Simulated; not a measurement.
# Stretching the linear Sc chain

Wanted: energy, moment and open channels of the linear Sc chain from 12 % compression to 30 % stretch.

Calculated with an electronic-structure code; DFT RPBE, plane waves, PAW; relaxation of a chain's period, in the first sound run; inputs show where later runs differ.

**1. Set-up**

The cell holds 1 atom: 1 Sc. Cell: a = 7.500 Å, b = 7.500 Å, c = 3.162 Å, α = 90.0°, β = 90.0°, γ = 90.0°. Vacuum lies along a and b. The structure's axis is c.

**2. The relaxed wire**

Band widths follow the bond lengths, so the chain is relaxed first. The atoms and the third cell vector are free; the box across stays fixed as vacuum. Moments are seeded so that a magnetic state can form if it lies lower. A Fermi-Dirac smearing is set since the result may be a metal. The pressure printed is a third of the stress's trace over the whole box, vacuum included; only the stress along the axis is relaxed.

The input, input.yaml:

```yaml
crystal:
  lattice:
    - [7.5, 0.0, 0.0]
    - [0.0, 7.5, 0.0]
    - [0.0, 0.0, 3.162]
  atoms:
    - { symbol: Sc, position: [0.5, 0.5, 0.0], spin: 1.0 }
magnetization:
  spin_polarized: true
kpoints:
  mp_grid: { grid: [1, 1, 26] }
scf:
  occupations: { method: fermi_dirac, width: 0.05 }
hamiltonian:
  xc: rpbe
relax:
  cell: { fix: [a, b, alpha, beta, gamma] }
  max_steps: 60
```

On the command line:

```sh
dft run input.yaml --threads 4 --pin off --max-ram 8192MiB --backend cpu --events-out ev --progress --plain --runs-dir out
```

Numbers of over 12 decimals in the logs are rounded to 6 here.

Log:

```text
Engine: dft, aarch64-unknown-linux-gnu
Pseudopotentials: kind: paw
Pseudopotential: Sc, paw, valence charge 11, recommended cutoff 420 eV (normal), Sc.paw
Functional definition: RPBE
  parameter kappa = 0.804
  parameter beta = 0.066725
  exchange = rpbe_x(kappa = kappa, mu = beta*pi^2/3)
  correlation = pbe_c(beta = beta)
Crystal: 1 atoms, lattice volume = 177.862 Å³
Basis set: ecut = 420 eV, 3507 PW (Γ), exchange–correlation on 108×108×48 points (8 copies of the dense FFT grid, shifted against one another)
Bands: 10, of which v1, the nominal top of the filled ones, is band 6 counted from 1 (5 counted from 0)
Symmetry: 16 space group operations
Space group: P4/mmm (ITA 123), of the structure as read, at distance tolerance 5.6e-5 Å
Magnetic group: BNS 123.339 (UNI 999), of the structure as read, at distance tolerance 5.6e-5 Å
k-points: 14 of 26
Non-local potential: Sc, projectors of the file, l = 0: 3, l = 1: 2, l = 2: 3, l = 3: 1
PAW form: soft (Blöchl's): semilocal exchange-correlation on the pseudo side does not see the compensation charge
PAW frozen core: Sc, regenerated for the run's functional, and the local potential with it (the file was generated under x = pbe(κ = 0.804, μ = 0.219515), c = pbe(β = 0.066725))
PAW one-centre angular grid: Sc, 590 points (default); XC on 64 Gauss nodes
Initial density: superposition of atomic densities (neutral atoms: chi_scale 0, normalization atom)
Starting moments: Σ|m| = 1 μB on 1 of 1 site
Initial wavefunctions: pseudopotential atomic-orbital guess
Functional: x = rpbe, c = pbe(β = 0.066725)
SCF iter   1: F=—  HF=-2137.339401 eV  |F-HF|=—  |Δ(HF+E_count)|=         —  Δρ=1.27e-2 (↑1.27e-2 ↓4.91e-3)  dr2=9.01e-1  dr2_m=4.32e-2  M=1.384 μB ∫|m|=1.384 μB  β_m=0.30  ethr=3.10e-3  ⟨swp⟩=4.6  Hψ=3500  notcnv=0
Mixer restart at iter 1: flushing history
automatic band count: the SCF goes on with 14 bands, as 10 were too few: the levels above may hold too much charge
preconditioner: auto → none  [insulator: Δε(μ)=0.121 eV  Ē_g=3.249 eV  σ=0.050 eV  W_gap=0.54  n_scr=12 (ndim 8)  ℏωp=4.8 eV  f_vac=0.509  D(μ)=3.88/eV (n_scr^D=20)  ε∞_Penn≈3.2]
SCF iter   2: F=—  HF=-2137.363750 eV  |F-HF|=—  |Δ(HF+E_count)|=   2.43e-2  Δρ=7.79e-3 (↑7.79e-3 ↓2.67e-3)  dr2=2.16e-1  dr2_m=2.63e-2  M=1.484 μB ∫|m|=1.484 μB  β_m=0.44  ethr=3.10e-3  ⟨swp⟩=2.0  Hψ=802  notcnv=0  defer=2
preconditioner: auto → LDOS  [metal: Δε(μ)=0.101 eV  Ē_g=3.160 eV  σ=0.050 eV  W_gap=0.46  n_scr=12 (ndim 8)  ℏωp=4.8 eV  f_vac=0.524  D(μ)=3.40/eV (n_scr^D=12)]
spin=Collinear: LDOS preconditioning applied to the charge; magnetization (m = ρ↑ − ρ↓) channel mixes plain (no charge-response kernel on spin).
SCF iter   3: F=—  HF=-2137.456416 eV  |F-HF|=—  |Δ(HF+E_count)|=         —  Δρ=2.81e-3 (↑2.81e-3 ↓2.03e-3)  dr2=2.61e-2  dr2_m=5.74e-3  M=1.558 μB ∫|m|=1.558 μB  β_m=0.44  ethr=1.97e-3  ⟨swp⟩=2.4  Hψ=684  notcnv=0  defer=2
Mixer restart at iter 3: flushing history
SCF iter   4: F=—  HF=-2137.467988 eV  |F-HF|=—  |Δ(HF+E_count)|=   1.16e-2  Δρ=2.03e-3 (↑2.03e-3 ↓1.55e-3)  dr2=1.25e-2  dr2_m=3.41e-3  M=1.601 μB ∫|m|=1.601 μB  β_m=0.62  ethr=2.37e-4  ⟨swp⟩=2.0  Hψ=637  notcnv=0  defer=4
SCF iter   5: F=—  HF=-2137.483399 eV  |F-HF|=—  |Δ(HF+E_count)|=   1.54e-2  Δρ=5.14e-4 (↑5.14e-4 ↓3.52e-4)  dr2=6.89e-4  dr2_m=1.79e-4  M=1.678 μB ∫|m|=1.678 μB  β_m=0.79  ethr=1.14e-4  ⟨swp⟩=3.2  Hψ=742  notcnv=0  defer=4
SCF iter   6: F=—  HF=-2137.484959 eV  |F-HF|=—  |Δ(HF+E_count)|=   1.56e-3  Δρ=1.54e-4 (↑1.54e-4 ↓9.23e-5)  dr2=3.27e-5  dr2_m=1.82e-5  M=1.684 μB ∫|m|=1.684 μB  β_m=0.90  ethr=6.27e-6  ⟨swp⟩=2.6  Hψ=806  notcnv=0  defer=4
SCF iter   7: F=—  HF=-2137.485184 eV  |F-HF|=—  |Δ(HF+E_count)|=   2.24e-4  Δρ=4.74e-5 (↑4.74e-5 ↓1.38e-5)  dr2=4.22e-6  dr2_m=1.16e-6  M=1.681 μB ∫|m|=1.681 μB  β_m=0.88  ethr=2.97e-7  ⟨swp⟩=2.5  Hψ=804  notcnv=0  defer=4
SCF iter   8: F=—  HF=-2137.485187 eV  |F-HF|=—  |Δ(HF+E_count)|=   3.77e-6  Δρ=1.11e-5 (↑1.11e-5 ↓5.81e-6)  dr2=3.00e-7  dr2_m=8.57e-8  M=1.681 μB ∫|m|=1.681 μB  β_m=0.94  ethr=3.83e-8  ⟨swp⟩=2.9  Hψ=674  notcnv=0  defer=4
SCF iter   9: F=—  HF=-2137.485188 eV  |F-HF|=—  |Δ(HF+E_count)|=   1.14e-6  Δρ=3.58e-6 (↑3.58e-6 ↓2.00e-6)  dr2=2.92e-8  dr2_m=7.22e-9  M=1.681 μB ∫|m|=1.681 μB  β_m=0.97  ethr=2.73e-9  ⟨swp⟩=2.2  Hψ=577  notcnv=0  defer=4
SCF iter  10: F=-2137.485188 eV  HF=-2137.485189 eV  |F-HF|=9.89e-8  |Δ(HF+E_count)|=   8.98e-8  Δρ=1.01e-6 (↑1.01e-6 ↓5.73e-7)  dr2=2.38e-9  dr2_m=5.77e-10  M=1.681 μB ∫|m|=1.681 μB  ethr=2.66e-10  ⟨swp⟩=1.8  Hψ=1179  notcnv=0
SCF 1 converged in 10 iterations: F = -2137.485188 eV  dr2 = 2.38e-9
  greatest PAW one-centre occupation: 0.998 electrons in one spin orbital (limit 2), on the Sc atom at site 0 (counted from 0), in its partial waves of l = 0
relax step   1: F+E_penalty+E_count = -2137.48518840 eV  Δ(F+E_penalty+E_count) = +0.000e0 eV  max|allowed force component| = 0.000e0 eV/Å  Δτ_max = 0.0000 Å  P = -0.553 GPa  Ω = 177.862 Å³  fix = [a, b, alpha, beta, gamma]  reactions: a -0.335, b -0.335 GPa  (10 SCF iters, dr2 threshold 1.00e-7 eV, accepted)
Crystal: 1 atoms, lattice volume = 174.964 Å³
Basis set: ecut = 420 eV, 3435 PW (Γ), exchange–correlation on 108×108×48 points (8 copies of the dense FFT grid, shifted against one another)
Bands: 14, of which v1, the nominal top of the filled ones, is band 6 counted from 1 (5 counted from 0)
Initial density: handed on by an earlier stage of this run
Starting moments: Σ|m| = 1 μB on 1 of 1 site; this step starts from the density that it was given
Initial wavefunctions: those handed on with the density
iter 1 solved again at ethr=1.06e-5 eV; its pass at ethr=3.10e-3 eV (dr2=1.16e-3 eV) is discarded
SCF iter   1: F=—  HF=-2137.500761 eV  |F-HF|=—  |Δ(HF+E_count)|=         —  Δρ=6.47e-4 (↑6.47e-4 ↓1.61e-4)  dr2=1.20e-3  dr2_m=1.59e-4  M=1.686 μB ∫|m|=1.686 μB  β_m=0.65  ethr=1.06e-5  ⟨swp⟩=1.1  Hψ=2352  notcnv=0
preconditioner: auto → LDOS  [metal: Δε(μ)=0.125 eV  Ē_g=3.265 eV  σ=0.050 eV  W_gap=0.45  n_scr=8 (ndim 8)  ℏωp=4.9 eV  f_vac=0.523  D(μ)=2.45/eV (n_scr^D=8)]
spin=Collinear: LDOS preconditioning applied to the charge; magnetization (m = ρ↑ − ρ↓) channel mixes plain (no charge-response kernel on spin).
SCF iter   2: F=—  HF=-2137.500778 eV  |F-HF|=—  |Δ(HF+E_count)|=   1.64e-5  Δρ=2.59e-4 (↑2.59e-4 ↓8.18e-5)  dr2=1.60e-4  dr2_m=2.94e-5  M=1.690 μB ∫|m|=1.690 μB  β_m=0.62  ethr=1.06e-5  ⟨swp⟩=2.1  Hψ=605  notcnv=0
[...]
SCF iter   2: F=—  HF=-2137.513748 eV  |F-HF|=—  |Δ(HF+E_count)|=   5.17e-4  Δρ=1.22e-3 (↑1.22e-3 ↓3.07e-4)  dr2=4.71e-3  dr2_m=5.53e-4  M=1.712 μB ∫|m|=1.712 μB  β_m=0.65  ethr=8.20e-5  ⟨swp⟩=2.0  Hψ=483  notcnv=0
SCF iter   3: F=—  HF=-2137.514619 eV  |F-HF|=—  |Δ(HF+E_count)|=   8.71e-4  Δρ=2.35e-4 (↑2.35e-4 ↓1.92e-4)  dr2=7.19e-5  dr2_m=3.40e-5  M=1.732 μB ∫|m|=1.732 μB  β_m=0.82  ethr=4.28e-5  ⟨swp⟩=2.4  Hψ=629  notcnv=0
SCF iter   4: F=—  HF=-2137.515009 eV  |F-HF|=—  |Δ(HF+E_count)|=   3.89e-4  Δρ=4.96e-5 (↑4.96e-5 ↓2.01e-5)  dr2=7.93e-6  dr2_m=8.33e-7  M=1.738 μB ∫|m|=1.738 μB  β_m=0.84  ethr=6.54e-7  ⟨swp⟩=2.4  Hψ=788  notcnv=0
SCF iter   5: F=—  HF=-2137.515013 eV  |F-HF|=—  |Δ(HF+E_count)|=   4.90e-6  Δρ=8.43e-6 (↑8.43e-6 ↓7.74e-6)  dr2=5.36e-7  dr2_m=1.65e-8  M=1.739 μB ∫|m|=1.739 μB  β_m=0.88  ethr=7.21e-8  ⟨swp⟩=2.2  Hψ=483  notcnv=0
iter 6 did not close the SCF: its close was put off for a magnetic moment that had not settled (scf_convergence_deferred on its scf_iter line)
SCF iter   6: F=-2137.515014 eV  HF=-2137.515014 eV  |F-HF|=1.29e-7  |Δ(HF+E_count)|=   7.41e-7  Δρ=3.64e-6 (↑3.00e-6 ↓3.64e-6)  dr2=7.76e-8  dr2_m=5.38e-9  M=1.740 μB ∫|m|=1.740 μB  β_m=0.94  ethr=9.09e-10  ⟨swp⟩=2.6  Hψ=1164  notcnv=0
iter 7 did not close the SCF: its close was put off for a magnetic moment that had not settled (scf_convergence_deferred on its scf_iter line)
SCF iter   7: F=-2137.515014 eV  HF=-2137.515014 eV  |F-HF|=1.83e-9  |Δ(HF+E_count)|=   1.87e-7  Δρ=2.34e-6 (↑2.34e-6 ↓9.26e-7)  dr2=1.05e-8  dr2_m=2.79e-9  M=1.740 μB ∫|m|=1.740 μB  β_m=0.86  ethr=7.05e-10  ⟨swp⟩=1.5  Hψ=1129  notcnv=0
SCF iter   8: F=-2137.515014 eV  HF=-2137.515014 eV  |F-HF|=2.18e-9  |Δ(HF+E_count)|=   6.65e-9  Δρ=5.07e-7 (↑3.45e-7 ↓5.07e-7)  dr2=3.52e-10  dr2_m=2.04e-10  M=1.740 μB ∫|m|=1.740 μB  ethr=9.56e-11  ⟨swp⟩=1.5  Hψ=1084  notcnv=0
SCF 3 converged in 8 iterations: F = -2137.515014 eV  dr2 = 3.52e-10
relax step   3: F+E_penalty+E_count = -2137.51501434 eV  Δ(F+E_penalty+E_count) = -1.407e-2 eV  max|allowed force component| = 0.000e0 eV/Å  Δτ_max = 0.0000 Å  P = -0.166 GPa  Ω = 166.736 Å³  energy of the carried Pulay correction = +3.982e-4 eV  fix = [a, b, alpha, beta, gamma]  reactions: a -0.351, b -0.351 GPa  (8 SCF iters, dr2 threshold 1.00e-7 eV, accepted)
[...]
relax step   4: F+E_penalty+E_count = -2137.51611807 eV  Δ(F+E_penalty+E_count) = -1.104e-3 eV  max|allowed force component| = 0.000e0 eV/Å  Δτ_max = 0.0000 Å  P = -0.232 GPa  Ω = 168.532 Å³  energy of the carried Pulay correction = +3.300e-4 eV  fix = [a, b, alpha, beta, gamma]  reactions: a -0.350, b -0.350 GPa  (7 SCF iters, dr2 threshold 1.00e-7 eV, accepted)
Initial wavefunctions: pseudopotential atomic-orbital guess (no wavefunctions were taken with the density)
iter 1 solved again at ethr=4.00e-8 eV; its pass at ethr=3.10e-3 eV (dr2=4.40e-6 eV) is discarded
SCF iter   1: F=—  HF=-2137.515810 eV  |F-HF|=—  |Δ(HF+E_count)|=         —  Δρ=2.06e-5 (↑1.96e-5 ↓2.06e-5)  dr2=3.56e-7  dr2_m=5.21e-8  M=1.719 μB ∫|m|=1.719 μB  β_m=0.65  ethr=4.00e-8  ⟨swp⟩=3.4  Hψ=3016  notcnv=0
preconditioner: auto → LDOS  [metal: Δε(μ)=0.099 eV  Ē_g=3.374 eV  σ=0.050 eV  W_gap=0.46  n_scr=8 (ndim 8)  ℏωp=5.0 eV  f_vac=0.526  D(μ)=2.39/eV (n_scr^D=8)]
spin=Collinear: LDOS preconditioning applied to the charge; magnetization (m = ρ↑ − ρ↓) channel mixes plain (no charge-response kernel on spin).
SCF iter   2: F=—  HF=-2137.515811 eV  |F-HF|=—  |Δ(HF+E_count)|=   7.60e-7  Δρ=7.20e-6 (↑7.16e-6 ↓7.20e-6)  dr2=8.19e-8  dr2_m=5.64e-9  M=1.719 μB ∫|m|=1.719 μB  β_m=0.59  ethr=3.24e-9  ⟨swp⟩=2.5  Hψ=554  notcnv=0
SCF iter   3: F=—  HF=-2137.515811 eV  |F-HF|=—  |Δ(HF+E_count)|=   1.10e-7  Δρ=1.94e-6 (↑1.36e-6 ↓1.94e-6)  dr2=7.11e-9  dr2_m=1.54e-9  M=1.719 μB ∫|m|=1.719 μB  β_m=0.70  ethr=7.44e-10  ⟨swp⟩=2.0  Hψ=447  notcnv=0
SCF iter   4: F=—  HF=-2137.515811 eV  |F-HF|=—  |Δ(HF+E_count)|=   1.72e-8  Δρ=4.49e-7 (↑4.49e-7 ↓4.23e-7)  dr2=4.60e-10  dr2_m=2.19e-10  M=1.719 μB ∫|m|=1.719 μB  β_m=0.85  ethr=6.46e-11  ⟨swp⟩=2.2  Hψ=504  notcnv=0
SCF iter   5: F=—  HF=-2137.515811 eV  |F-HF|=—  |Δ(HF+E_count)|=   2.54e-9  Δρ=9.83e-8 (↑9.83e-8 ↓6.87e-8)  dr2=1.97e-11  dr2_m=7.88e-12  M=1.719 μB ∫|m|=1.719 μB  β_m=0.93  ethr=4.18e-12  ⟨swp⟩=2.8  Hψ=560  notcnv=0
SCF iter   6: F=—  HF=-2137.515811 eV  |F-HF|=—  |Δ(HF+E_count)|=  2.24e-10  Δρ=2.01e-8 (↑2.01e-8 ↓1.18e-8)  dr2=5.79e-13  dr2_m=3.33e-13  M=1.719 μB ∫|m|=1.719 μB  β_m=0.96  ethr=1.00e-12  ⟨swp⟩=1.9  Hψ=445  notcnv=0
SCF iter   7: F=-2137.515811 eV  HF=-2137.515811 eV  |F-HF|=5.91e-12  |Δ(HF+E_count)|=  1.73e-11  Δρ=7.11e-9 (↑4.80e-9 ↓7.11e-9)  dr2=1.59e-13  dr2_m=1.75e-14  M=1.719 μB ∫|m|=1.719 μB  ethr=1.00e-12  ⟨swp⟩=3.2  Hψ=1220  notcnv=0
SCF 5 converged in 7 iterations: F = -2137.515811 eV  dr2 = 1.59e-13
relax step   5: F+E_penalty+E_count = -2137.51581085 eV  Δ(F+E_penalty+E_count) = +3.072e-4 eV  max|allowed force component| = 0.000e0 eV/Å  Δτ_max = 0.0000 Å  P = -0.233 GPa  Ω = 168.532 Å³  fix = [a, b, alpha, beta, gamma]  reactions: a -0.350, b -0.350 GPa  stress off target by 1.32e-3 GPa on what of the cell is left free  SCF on the basis re-selected at this cell (its energy is not comparable with the rows above)  (7 SCF iters)
basis re-selected at this cell: Δ(F+E_penalty+E_count) = +3.072e-4 eV, ΔP = -0.001 GPa vs the last step (what re-selecting the basis moved, of the pressure what is left beyond the Pulay correction that the steps carried, after the strain that the cell walked since its last selection, with what the two solves' SCF thresholds leave and, on support functions, any second-order correction that the steps lacked; it is no measure of the basis error at this ecutwfc). This SCF's stress stands 1.32e-3 GPa from its target on what of the cell is left free (relax.cell.stress_tol is 5.00e-2 GPa) and its largest allowed force component is 0.00e0 eV/Å (relax.f_tol is 1.00e-2 eV/Å): [rest of the remark cut]
SCF converged after 7 iterations
Magnetization: 1.7189 μB (6.3595 up, 4.6405 down)
Absolute magnetization: 1.7189 μB (∫|ρ↑−ρ↓|, with the PAW one-centre terms)
Spin contamination: 0.0123 ħ² per cell (⟨S²⟩ above its minimum at these occupations)
Per-site moments (μB) at R_I (Å): [(1.061974, 1.235900)]
Free energy (F): -2137.515811 eV
Harris-Foulkes:  -2137.515811 eV  (|F-HF|=5.91e-12)
Internal energy: -2137.495357 eV  (E = F + TS)
E sigma→0 (E₀):  -2137.505584 eV
Entropy (-TS):   -0.020454 eV (-20.454 meV/atom)
Fermi energy:    -0.887260 eV
--- Per-component energies (eV) ---
  E_band       = -289.193197
  E_kinetic    = 258.179562
  E_local      = -1855.440713  (includes V_loc(G=0)·N_el)
  E_nonlocal   = 85.889837
  E_hartree    = 732.415610
  E_xc         = -101.859986
  E_vxc        = -125.230815  (∫ρ·V_xc dr)
  E_paw        = -960.694983  (= ΣΔE_a)
  E_vpaw       = -117.422317  (= ΣTr[D̂ρ^β])
  E_aug_tail   = 0.000011  (compensation charges beyond the density's cutoff)
  E_ewald      = -295.932597
  E_core_change = -0.052098  (= ΣΔE_core)
  E_smearing   = -0.020454  (= −TS)
  E_closure    = 0.000000  (closes the sum)
  Σ components = -2137.515811   (vs F -2137.515811, Δ=0.00e0)
--- Forces (eV/Å), atoms counted from 1 ---
  atom   1  Sc     0.00000000     0.00000000     0.00000000
  max |Σ_I F_I| component: 1.01e-28 eV/Å
--- Stress (GPa, compression-positive) ---
       -0.350348       0.000000       0.000000
        0.000000      -0.350348       0.000000
        0.000000       0.000000       0.001325
  P = ⅓ Tr σ = -0.2331 GPa (-2.331 kbar)
--- Relaxed structure (4 steps of the walk, 4 accepted, 1 SCFs on fresh bases) ---
  F+E_penalty+E_count = -2137.51581085 eV   max|allowed force component| = 0.000e0 eV/Å   (the final SCF, on the basis selected at the relaxed cell)
  cell:  # Å, volume = 168.5318 Å³
    - [7.5, 0.0, 0.0]
    - [0.0, 7.5, 0.0]
    - [0.0, 0.0, 2.996121]
  atoms:
    - { symbol: Sc, position: [0.5, 0.5, 0.0] }
```

The job ended after 12 s (4 threads of Arm Neoverse N1, shared host; peak memory 0.44 GiB).

The steps of the relaxation:

| step | energy less that of the first step (eV) | largest force component (eV/Å) | pressure (GPa) | volume (Å³) |
| --- | --- | --- | --- | --- |
| 1 | 0.0000 | 0.0000 | -0.55 | 177.86 |
| 2 | -0.0158 | 0.0000 | -0.47 | 174.96 |
| 3 | -0.0298 | 0.0000 | -0.17 | 166.74 |
| 4 | -0.0309 | 0.0000 | -0.23 | 168.53 |
| 5* | -0.0306 | 0.0000 | -0.23 | 168.53 |

Relaxation steps marked * repeat the geometry before them on a plane-wave basis chosen anew for their cell, so energy and pressure can jump there.

| cell as run | before | after | change |
| --- | --- | --- | --- |
| c (Å) | 3.162 | 2.996 | -5.2 % |

Final coordinates:

```
Sc
1.0
     7.50000    0.00000    0.00000
     0.00000    7.50000    0.00000
     0.00000    0.00000    2.99612
Sc
1
Direct
  0.50000 0.50000 0.00000
```

Numbers from this step:

```
energy at zero smearing    : -2137.5056 eV
total moment               : 1.719 μB
absolute moment            : 1.719 μB
cell length along the wire : 2.996 Å
```

Site moment by atom:

| atom | site moment (μB) |
| --- | --- |
| Sc1 | 1.06 |

The cell's length comes to 2.996 Å with an absolute moment of 1.72 μB a cell.

[end of part 1 of 3]

[Logs are printed without paths, hosts, clocks, repeated set-up lines and the standing remarks that a program may print on its own settings, such as how far it seeks lower states.]

[Hosts, paths, dates, database ids (printed as entryN), source tags and the programs' standing remarks are cut or masked in the printed files.]
